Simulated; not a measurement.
Computed results, one entry a study.

**Pd in Ag(111), 2x2: scattering by a point defect**

The cell holds 44 atoms: 43 Ag and 1 Pd. Cell: a = 5.779 Å, b = 5.779 Å, c = 26.004 Å, α = 86.8°, β = 93.2°, γ = 120.0°. It derives from Ag. Regions: lead, 24 atoms (24 Ag); scattering region, 20 atoms (19 Ag and 1 Pd). The structure is stacked along c, and the current runs across the ab planes.

| Property | Result |
| --- | --- |
| method | plane-wave DFT, PBE, PAW files; relaxation with the lead's layers held; PAW set soft_1 (and 2 further levels or steps) |
| program | unnamed code |
| settings of one run | cutoff 420 eV, 4×4×1 k-mesh, Fermi-Dirac occupations, smearing width 0.1 eV, face Ag(111), defect Pd, site substitutional, lateral cell 2x2, PAW set soft 1 |
| cost | 3 runs, 18 min in all on 4 threads of Arm Neoverse V1, shared host (the runs of this entry) |
| notes | This run has no spin polarisation although its electron count is odd. |
| share of channels that pass, rigid | 0.939 |
| area resistance, rigid | 0.0753 fΩ m² |
| resistivity per at.% from the area resistance, times 3/4, rigid | 0.958 µΩ cm |
| share of channels that pass, relaxed | 0.927 |
| area resistance, relaxed | 0.0905 fΩ m² |
| resistivity per at.% from the area resistance, times 3/4, relaxed | 1.15 µΩ cm |

The plane of defects adds 0.090 fΩ m². Scaled to one atomic per cent that is 1.5 µΩ cm as it stands and 1.2 with the factor 3/4 for isotropic scattering on a spherical Fermi surface. These are rough estimates of the dilute value, not bounds. One Pd in each 2x2 cell reflects 7.3 % of the lead's channels.

[Hosts, paths, dates, database ids (printed as entryN), source tags and the programs' standing remarks are cut or masked in the printed files.]
